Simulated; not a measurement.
## ZnBr2 (model cell, started as rutile): phonon inputs changed

Which inputs matter for the phonons of ZnBr2 (model cell, started as rutile), and which break the run?

Method: DFT PBEsol, scalar-relativistic, plane waves, PAW.

The structure was built from a prototype and need not be the compound's stable phase.

### 1. The starting structure

The structure is tetragonal, space group P4_2/mnm (No. 136). Conventional cell: a = 6.378 Å, b = 6.378 Å, c = 3.710 Å, α = 90.00°, β = 90.00°, γ = 90.00°. Zn has 6 Br at 2.52 to 2.80 Å nearest. Nearest to Br lie 3 Zn at 2.52 to 2.80 Å. Farther neighbours and most contacts between anions are not listed.

Coordinates:

```cif
data_structure
_symmetry_space_group_name_H-M 'P 1'
_symmetry_Int_Tables_number 1
_cell_length_a 6.3778
_cell_length_b 6.3778
_cell_length_c 3.7095
_cell_angle_alpha 90.000
_cell_angle_beta 90.000
_cell_angle_gamma 90.000
_cell_volume 150.89
loop_
_atom_site_label
_atom_site_type_symbol
_atom_site_fract_x
_atom_site_fract_y
_atom_site_fract_z
_atom_site_occupancy
Zn1 Zn 0.00000 0.00000 0.00000 1
Zn2 Zn 0.50000 0.50000 0.50000 1
Br3 Br 0.31035 0.31035 0.00000 1
Br4 Br 0.68965 0.68965 0.00000 1
Br5 Br 0.81035 0.18965 0.50000 1
Br6 Br 0.18965 0.81035 0.50000 1
```

### 2. The dispersion

The cell comes from relaxations at this level that are not shown. The mesh has a single point along some directions, so zone-edge points there are not solved. Linear response on a 1×1×2 q mesh gives force constants as far as a supercell of that size would.

input.yaml reads:

```yaml
crystal:
  lattice:
    - [6.3778174714, 0.0, 0.0]
    - [0.0, 6.3778174714, 0.0]
    - [0.0, 0.0, 3.7095408363]
  atoms:
    - { symbol: Zn, position: [0.0, 0.0, 0.0] }
    - { symbol: Zn, position: [0.5, 0.5, 0.5] }
    - { symbol: Br, position: [0.3103537835, 0.3103537835, 0.0] }
    - { symbol: Br, position: [0.6896462165, 0.6896462165, 0.0] }
    - { symbol: Br, position: [0.8103537835, 0.1896462165, 0.5] }
    - { symbol: Br, position: [0.1896462165, 0.8103537835, 0.5] }
kpoints:
  mp_grid: { grid: [4, 4, 6] }
hamiltonian:
  xc: pbesol
scf:
  occupations: { method: fixed }
output:
  eigenvalues: true
phonons:
  method: dfpt
  dielectric: true
  rigid_motions: translations
  raman: true
  qmesh: [1, 1, 2]
  temperatures: { t_max: 1000, t_step: 50 }
  qpath:
    path:
      - [[0.0, 0.0, 0.0], [0.0, 0.5, 0.0], [0.5, 0.5, 0.0], [0.0, 0.0, 0.0], [0.0, 0.0, 0.5], [0.0, 0.5, 0.5], [0.5, 0.5, 0.5], [0.0, 0.0, 0.5]]
      - [[0.0, 0.5, 0.0], [0.0, 0.5, 0.5]]
      - [[0.5, 0.5, 0.0], [0.5, 0.5, 0.5]]
    npoints: 10
```

On the command line:

```
$ dft run input.yaml --threads 8 --pin off --max-ram 14336MiB --backend cpu --events-out ev --progress --plain --runs-dir out
```

Numbers of over 12 decimals in the logs are rounded to 6 here.

The program printed:

```text
Warning: phonons: the dynamical matrix that this run interpolates holds no multipole term above the dipole-dipole one, and a site of this crystal is no centre of inversion, so its interpolated transverse optical and acoustic branches and sound speeds can stay off near Gamma, and the density of states and the thermodynamics with them. What a run solves at a wave vector of phonons.qpoints, Gamma apart, where the deck admits one, is free of this, and under fd what a larger phonons.supercell samples
Engine: dft, x86_64-unknown-linux-gnu
Pseudopotentials: kind: paw
Pseudopotential: Zn, paw, valence charge 12, recommended cutoff 420 eV (normal), Zn.paw
Pseudopotential: Br, paw, valence charge 7, recommended cutoff 420 eV (normal), Br.paw
Functional definition: PBEsol
  exchange = pbesol_x
  correlation = pbesol_c
Crystal: 6 atoms, lattice volume = 150.891 Å³
Basis set: ecut = 420 eV, 2969 PW (Γ), exchange–correlation on 96×96×60 points (8 copies of the dense FFT grid, shifted against one another)
Bands: 32, of which v1, the nominal top of the filled ones, is band 26 counted from 1 (25 counted from 0)
Symmetry: 16 space group operations
k-points: 52 of 96 (irreducible under 1 space group operation, time reversal used)
Non-local potential: Zn, projectors of the file, l = 0: 2, l = 1: 2, l = 2: 3, l = 3: 1
Non-local potential: Br, projectors of the file, l = 0: 2, l = 1: 2, l = 2: 2
PAW form: soft (Blöchl's): semilocal exchange-correlation on the pseudo side does not see the compensation charge
PAW frozen core: Zn, regenerated for the run's functional, and the local potential with it (the file was generated under x = pbe(κ = 0.804, μ = 0.219515), c = pbe(β = 0.066725))
PAW frozen core: Br, regenerated for the run's functional, and the local potential with it (the file was generated under x = pbe(κ = 0.804, μ = 0.219515), c = pbe(β = 0.066725))
PAW one-centre angular grid: Zn, 590 points (default); XC on 64 Gauss nodes
PAW one-centre angular grid: Br, 110 points (default); XC on 64 Gauss nodes
Initial density: superposition of atomic densities (neutral atoms: chi_scale 0, normalization atom), corrected by the library's trained network
Initial wavefunctions: pseudopotential atomic-orbital guess
Functional: x = pbesol(κ = 0.804, μ = 0.123457), c = pbesol(β = 0.046)
SCF iter   1: F=—  HF=-17512.164432 eV  |F-HF|=—  |Δ(HF+E_count)|=         —  Δρ=3.34e-3  dr2=1.58e-2  ethr=1.77e-3  ⟨swp⟩=5.9  Hψ=7235  notcnv=0  defer=210
preconditioner: auto → Resta (q_TF=auto, 2.284 Å⁻¹)  ε∞=4.8  [insulator: Δε(μ)=1.734 eV  Ē_g=11.163 eV  n_scr=38 (ndim 8)  ℏωp=21.8 eV  f_vac=0.049  ε∞_Penn≈4.8]
SCF iter   2: F=—  HF=-17512.161998 eV  |F-HF|=—  |Δ(HF+E_count)|=   2.43e-3  Δρ=1.41e-3  dr2=4.83e-3  ethr=3.03e-5  ⟨swp⟩=2.2  Hψ=3429  notcnv=0  defer=208
SCF iter   3: F=—  HF=-17512.161338 eV  |F-HF|=—  |Δ(HF+E_count)|=   6.59e-4  Δρ=1.15e-3  dr2=1.04e-3  ethr=9.29e-6  ⟨swp⟩=2.4  Hψ=2861  notcnv=0  defer=208
SCF iter   4: F=—  HF=-17512.160890 eV  |F-HF|=—  |Δ(HF+E_count)|=   4.48e-4  Δρ=2.16e-4  dr2=4.96e-5  ethr=2.00e-6  ⟨swp⟩=2.0  Hψ=2813  notcnv=0  defer=208
SCF iter   5: F=—  HF=-17512.160902 eV  |F-HF|=—  |Δ(HF+E_count)|=   1.23e-5  Δρ=7.42e-5  dr2=1.34e-5  ethr=9.54e-8  ⟨swp⟩=2.0  Hψ=2913  notcnv=0  defer=193
SCF iter   6: F=—  HF=-17512.160900 eV  |F-HF|=—  |Δ(HF+E_count)|=   2.69e-6  Δρ=1.69e-5  dr2=5.91e-7  ethr=2.58e-8  ⟨swp⟩=2.5  Hψ=3084  notcnv=0  defer=129
SCF iter   7: F=—  HF=-17512.160901 eV  |F-HF|=—  |Δ(HF+E_count)|=   1.34e-6  Δρ=3.34e-6  dr2=2.22e-8  ethr=1.14e-9  ⟨swp⟩=2.4  Hψ=2850  notcnv=0  defer=109
SCF iter   8: F=—  HF=-17512.160901 eV  |F-HF|=—  |Δ(HF+E_count)|=   1.29e-8  Δρ=7.90e-7  dr2=1.92e-9  ethr=4.27e-11  ⟨swp⟩=2.0  Hψ=2744  notcnv=0  defer=109
SCF iter   9: F=-17512.160901 eV  HF=-17512.160901 eV  |F-HF|=1.56e-10  |Δ(HF+E_count)|=   2.22e-9  Δρ=2.01e-7  dr2=9.11e-11  ethr=1.00e-12  ⟨swp⟩=14.3  Hψ=13952  notcnv=0
SCF 1 converged in 9 iterations: F = -17512.160901 eV  dr2 = 9.11e-11
  greatest PAW one-centre occupation: 0.989 electrons in one spin orbital (limit 2), on the Zn atom at site 0 (counted from 0), in its partial waves of l = 2
DFPT response loops at Γ: preconditioner auto → Resta (q_TF=auto, 2.284 Å⁻¹)  ε∞=5.8 (no band partly filled); β = 1.00, the filter's whole step (`scf.mixing.beta` (0.50) is not read by the response loops at its default; to damp them type it under 1.00, their step now; it binds the ground state too); Broyden in place of MSR1
── the response to a field inside a basis, on 8×8×12 k-points: an SCF that follows is theirs, and a resumed run solves both again ──
Bands: 27, of which v1, the nominal top of the filled ones, is band 26 counted from 1 (25 counted from 0)
k-points: 60
Initial density: handed on by an earlier stage of this run
Initial wavefunctions: pseudopotential atomic-orbital guess (no wavefunctions were taken with the density)
Eigensolver: Dense (60 Hₖ)
SCF iter   1: F=—  HF=-17512.130995 eV  |F-HF|=—  |Δ(HF+E_count)|=         —  Δρ=2.05e-4  dr2=2.33e-5  ethr=1.00e-1
preconditioner: auto → Resta (q_TF=auto, 2.284 Å⁻¹)  ε∞=7.4  [insulator: Δε(μ)=1.873 eV  Ē_g=8.647 eV  n_scr=38 (ndim 8)  ℏωp=21.8 eV  f_vac=0.048  ε∞_Penn≈7.4]
SCF iter   2: F=—  HF=-17512.131009 eV  |F-HF|=—  |Δ(HF+E_count)|=   1.41e-5  Δρ=1.37e-4  dr2=1.22e-5  ethr=4.49e-8
SCF iter   3: F=—  HF=-17512.131015 eV  |F-HF|=—  |Δ(HF+E_count)|=   6.24e-6  Δρ=5.72e-5  dr2=2.45e-6  ethr=2.34e-8
SCF iter   4: F=—  HF=-17512.131013 eV  |F-HF|=—  |Δ(HF+E_count)|=   2.25e-6  Δρ=6.77e-6  dr2=4.41e-8  ethr=4.71e-9
SCF iter   5: F=—  HF=-17512.131013 eV  |F-HF|=—  |Δ(HF+E_count)|=   1.09e-7  Δρ=1.96e-6  dr2=6.24e-9  ethr=8.48e-11
SCF iter   6: F=—  HF=-17512.131013 eV  |F-HF|=—  |Δ(HF+E_count)|=   4.58e-9  Δρ=5.09e-7  dr2=7.70e-10  ethr=1.20e-11
SCF iter   7: F=-17512.131013 eV  HF=-17512.131013 eV  |F-HF|=6.18e-11  |Δ(HF+E_count)|=  7.60e-10  Δρ=1.49e-7  dr2=7.77e-11  ethr=1.48e-12
SCF 1 converged in 7 iterations: F = -17512.131013 eV  dr2 = 7.77e-11
  greatest PAW one-centre occupation: 0.989 electrons in one spin orbital (limit 2), on the Zn atom at site 1 (counted from 0), in its partial waves of l = 2
DFPT response loops at Γ: preconditioner auto → Resta (q_TF=auto, 2.284 Å⁻¹)  ε∞=5.7 (no band partly filled); β = 1.00, the filter's whole step (`scf.mixing.beta` (0.50) is not read by the response loops at its default; to damp them type it under 1.00, their step now; it binds the ground state too); Broyden in place of MSR1
DFPT response loops at Γ: mixed as the last ones told, above
[...]
Γ frequencies (cm⁻¹): -46.08 -46.08 -3.44 0.00 0.00 0.00 59.96 76.82 85.60 85.60 87.97 87.97 150.18 164.04 170.11 187.30 194.95 194.95
  ε∞ (high-frequency dielectric tensor):
        4.936162     0.000000     0.000000
        0.000000     4.936162     0.000000
        0.000000     0.000000     5.176417
  softest optical mode at Γ: -46.08 cm⁻¹; the repairs (sum rule, projections) moved no ω² at Γ by more than (1.32 cm⁻¹)²
  Born effective charges Z* (e; rows j = field, columns β = displacement):
    site 0:
         2.60552    0.42114    0.00000
         0.42114    2.60552    0.00000
         0.00000    0.00000    2.89768
    site 1:
         2.60552   -0.42114    0.00000
        -0.42114    2.60552    0.00000
         0.00000    0.00000    2.89768
    site 2:
        -1.30276   -0.69790    0.00000
        -0.69790   -1.30276    0.00000
         0.00000    0.00000   -1.44884
    site 3:
        -1.30276   -0.69790    0.00000
        -0.69790   -1.30276    0.00000
         0.00000    0.00000   -1.44884
    site 4:
        -1.30276    0.69790    0.00000
         0.69790   -1.30276    0.00000
         0.00000    0.00000   -1.44884
    site 5:
        -1.30276    0.69790    0.00000
         0.69790   -1.30276    0.00000
         0.00000    0.00000   -1.44884
  Z* charge neutrality: 6.474e-3 e pre-enforcement
  solved inside a basis spanned on kpoints, on 8×8×12 k-points transformed towards the longest dipole: ε∞ is read to err by 2.6e-2, Z* by 3.3e-2 e (field_mesh: kpoints solves on kpoints); Z* is corrected for what the basis lacks
  Raman tensors (in the event stream and the table raman_tensors.tsv): an entry may err by 8.8e-3 Å², one of the second-order susceptibility by 1.0e-18 pm/V (basis, points and sum rule); their sum over the sites missed zero by 1.776e-15 Å² ahead of its enforcement
  optical modes at Γ without the LO–TO term, one row a degenerate level:
      ω (cm⁻¹)  modes    IR ((D/Å)²/amu)  static Raman (Å⁴/amu)  depolarisation
        -46.08      2            10.7218                 0.0000               —
         -3.44      1             0.0000                 0.2803           0.750
         59.96      1             0.0000                 0.0000               —
         76.82      1             0.0000                 0.0000               —
         85.60      2             0.2517                 0.0000               —
         87.97      2             0.0000                 4.3397           0.750
        150.18      1             0.0000               238.2765           0.012
        164.04      1             8.3502                 0.0000               —
        170.11      1             0.0000                 0.0000               —
        187.30      1             0.0000                 8.5310           0.750
        194.95      2             3.9044                 0.0000               —
  optical modes at Γ + LO–TO along q̂ = [1.0000, 0.0000, 0.0000]:
      ω (cm⁻¹)  modes    IR ((D/Å)²/amu)  static Raman (Å⁴/amu)  depolarisation
        -46.08      1             5.3609                 0.0000               —
         -3.44      1             0.0000                 0.2803           0.750
         59.96      1             0.0000                 0.0000               —
         76.82      1             0.0000                 0.0000               —
         81.78      1             0.3218                 0.0000               —
         85.60      1             0.1259                 0.0000               —
         87.97      2             0.0000                 4.3397           0.750
        107.34      1             3.1481                 0.0000               —
        150.18      1             0.0000               238.2765           0.012
        164.04      1             8.3502                 0.0000               —
        170.11      1             0.0000                 0.0000               —
        187.30      1             0.0000                 8.5310           0.750
        194.95      1             1.9522                 0.0000               —
        215.18      1             3.9690                 0.0000               —
  optical modes at Γ + LO–TO along q̂ = [0.0000, 1.0000, 0.0000]:
      ω (cm⁻¹)  modes    IR ((D/Å)²/amu)  static Raman (Å⁴/amu)  depolarisation
        -46.08      1             5.3609                 0.0000               —
         -3.44      1             0.0000                 0.2803           0.750
         59.96      1             0.0000                 0.0000               —
         76.82      1             0.0000                 0.0000               —
         81.78      1             0.3218                 0.0000               —
         85.60      1             0.1259                 0.0000               —
         87.97      2             0.0000                 4.3397           0.750
        107.34      1             3.1481                 0.0000               —
        150.18      1             0.0000               238.2765           0.012
        164.04      1             8.3502                 0.0000               —
        170.11      1             0.0000                 0.0000               —
        187.30      1             0.0000                 8.5310           0.750
        194.95      1             1.9522                 0.0000               —
        215.18      1             3.9690                 0.0000               —
  optical modes at Γ + LO–TO along q̂ = [0.0000, 0.0000, 1.0000]:
      ω (cm⁻¹)  modes    IR ((D/Å)²/amu)  static Raman (Å⁴/amu)  depolarisation
        -46.08      2            10.7218                 0.0000               —
         -3.44      1             0.0000                 0.2803           0.750
         59.96      1             0.0000                 0.0000               —
         76.82      1             0.0000                 0.0000               —
         85.60      2             0.2517                 0.0000               —
         87.97      2             0.0000                 4.3397           0.750
        150.18      1             0.0000               238.2765           0.012
        170.11      1             0.0000                 0.0000               —
        187.30      1             0.0000                 8.5310           0.750
        194.95      2             3.9044                 0.0000               —
        222.96      1             8.3502                 0.0000               —
--- Phonons (arbitrary-q DFPT): 2 irreducible q on the 1×1×2 mesh ---
  q = [0.0000, 0.0000, 0.0000] (star 1, of the zone-centre solve; hermiticity 8.77e-6, symmetrization 4.14e-6): -46.08 -46.08 -3.44 -0.00 -0.00 -0.00 59.96 76.82 85.60 85.60 87.97 87.97 150.18 164.04 170.11 187.30 194.95 194.95
  q = [0.0000, 0.0000, -0.5000] (star 1, 4 solved perturbations in 136 linear systems a pass and spin channel, the states on 40 of 96 k-point pairs; hermiticity 2.93e-7, symmetrization 1.08e-12): -51.01 -51.01 49.98 49.98 51.78 51.78 67.32 67.32 106.37 106.37 137.38 137.38 154.98 154.98 173.51 173.51 205.29 205.29
  sum rule: each row above includes the acoustic sum rule's correction from the zone centre's row sums; it moved no ω² by more than (0.39 cm⁻¹)²
  mesh force constants: q→R imaginary residual 0.00e0; ASR residual 3.614e-5 → 0.000e0 eV/Å²; symmetrization residual 4.441e-15 eV/Å²
  interpolated dispersion: 94 rows × 18 modes
  density of states and harmonic sums: on the 10×10×18 q-mesh, interpolated from the force constants of a 1×1×2 supercell (with the dipole–dipole term)
  largest difference from the sums on the solved wave vectors: F 6.83e-1 eV, S 9.12e-4 and C_V 2.29e-4 eV/K
  zero-point energy: 0.113567 eV/cell   skipped modes (ω ≤ 0): 285, of them read as no rigid motion or as one in doubt: 282 (1.337e0 modes/cell left out, lowest -52.48 cm⁻¹)   left out of the sums: 7.44e-2 of the cell's modes: C_V's classical limit lies that fraction below 3 k_B per atom; for a crystal, a wire or a layer, F and S can be off by more, and a phonons.interpolated_qmesh denser along its periods is the remedy for the sampling
[key lines of the parts left out:]
SCF converged after 9 iterations
Free energy (F): -17512.160901 eV
Fermi energy:    3.815383 eV
```

The job ended after 3.2 min (8 threads of Intel Xeon 6975P-C (Granite Rapids), shared host; peak memory 3.6 GiB; 20 min of CPU time).

Numbers from this step:

| Property | Result |
| --- | --- |
| gap on the k-mesh | 1.788 eV |
| volume per atom | 25.15 Å³ |
| sum-rule residual before enforcement | 3.61e-5 eV/Å² |
| miss of the charge sum rule | 0.006474 e |
| estimated error of the dielectric tensor | 0.02650 |
| estimated error of the Born charges | 0.03295 e |
| point group | 4/mmm |
| highest optical mode at the zone centre (no LO-TO term) | 194.9 cm⁻¹ |
| lowest optical zone-centre mode | -46.08 cm⁻¹ |
| mean high-frequency dielectric constant | 5.016 |
| largest Born charge (third of the trace) | 2.703 e |
| top of the zone-centre spectrum with the field | 223.0 cm⁻¹ |
| lowest mode on the q mesh (acoustic modes at Γ apart) | -51.01 cm⁻¹ |
| highest frequency at a solved wavevector (no LO-TO term at Γ) | 205.3 cm⁻¹ |

Frequencies (cm⁻¹) solved at each irreducible wavevector; negative means imaginary. Frequencies by wavevector, by row:

| q in reciprocal lattice units | star | mode 1 | mode 2 | mode 3 | mode 4 | mode 16 | mode 17 | mode 18 |
| --- | --- | --- | --- | --- | --- | --- | --- | --- |
| 0 0 0 | 1 | -46.1 | -46.1 | -3.4 | 0 | 187.3 | 194.9 | 194.9 |
| 0 0 -0.5 | 1 | -51 | -51 | 50 | 50 | 173.5 | 205.3 | 205.3 |

Symmetry leaves 2 wavevectors to solve. The lowest mode among them, the acoustic zeros apart, lies at q = (0, 0, -0.5) and is imaginary, 51.0i cm⁻¹, so the energy falls along it.

The log warns of the k mesh: “the force constants stand on the 4×4×6 k-mesh, whose period is 9.90 times the interband length at k = (0.0000, 0.0000, 0.0000), direct gap 1.788 eV, under 14: take them and everything formed from them as unconverged”.

(Part 1 of 2 ends here.)

[Logs are printed without paths, hosts, clocks, repeated set-up lines and the standing remarks that a program may print on its own settings, such as how far it seeks lower states.]

[Hosts, paths, dates, database ids (printed as entryN), source tags and the programs' standing remarks are cut or masked in the printed files.]
